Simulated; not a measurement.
# Ru(0001): dipole of the cell against applied field, fitted and tested on a withheld row

System: Ru(0001), 9 Ru in the cell. Cell as run: a = 2.700, b = 2.700, c = 35.107 Å, angles 90.0, 90.0, 60.0°, 9 atoms. From the study “How Ru(0001) screens a field”.

Method: plane-wave DFT, PBE, built-in PAW; screening of a field by a metal slab. The program's warnings: bands taken in and xc potential rough in thin density. The atoms are held at bulk positions with the tabulated experimental lattice constant.

The table, with one value held back:

```
applied field (V/Å)  dipole of the cell (e·Å)
               -0.2                   -0.1446
               -0.1                   -0.0723
              -0.05                   -0.0361
                  0                    0.0000
               0.05                    0.0361
                0.1                    0.0723
                0.2                    0.1446
                0.4                         ?
```

**Question.** What dipole of the cell should the row at applied field = 0.4 V/Å hold? Fit a suitable law to the other rows.

**Law.** In a weak field the induced dipole is proportional to the field, so the points should lie on a straight line whose intercept is the permanent dipole. In symbols, p = c0 + c1 F, with dipole of the cell in e·Å.

**Fit.** Least squares on 7 rows: the means are -3.9651e-18 for F and 0 for the value; the sums about the means are Sxx = 0.105 and Sxy = 0.07591. So c1 = Sxy/Sxx = 0.722952 and c0 = 0 − c1 × (-3.9651e-18) = 0.

```
applied field (V/Å)  computed       fit  computed − fit
               -0.2   -0.1446  -0.14459        -0.00001
               -0.1   -0.0723  -0.07230         0.00000
              -0.05   -0.0361  -0.03615         0.00005
                  0    0.0000   0.00000         0.00000
               0.05    0.0361   0.03615        -0.00005
                0.1    0.0723   0.07230         0.00000
                0.2    0.1446   0.14459         0.00001
```

The slope, 0.723 e Å²/V, is the response of the cell; times 14.40 eV Å it is a polarisability volume α of 10.4 Å³. Over the cell's area of 6.313 Å², 4πα/A = 20.7 Å, which in a slab model is d (1 − 1/ε).

**Prediction.** At applied field = 0.4 V/Å the law predicts 0.28918 e·Å. The computed value is 0.2893 e·Å, 0.00012 above the prediction (under 0.1 % of it). The row lies beyond the fitted rows, so this is an extrapolation. The miss is 4.6 times the rms residual of the fit, 0.00003.

Measured cost of this study's runs, whether or not they are used above (SCF, PBE, Ru, 9 atoms, k-mesh 24×24×1, cutoff 420 eV): 8 runs, 89 to 99 s each, on 4 threads of Arm Neoverse N1, shared host.

[Logs are printed without paths, hosts, clocks, repeated set-up lines and the standing remarks that a program may print on its own settings, such as how far it seeks lower states.]

[Hosts, paths, dates, database ids (printed as entryN), source tags and the programs' standing remarks are cut or masked in the printed files.]

[Maps of the electrostatic potential energy from the program leave out the sawtooth potential of an applied field or a dipole correction, so their vacuum need not be flat; planar profiles and work functions include it.]
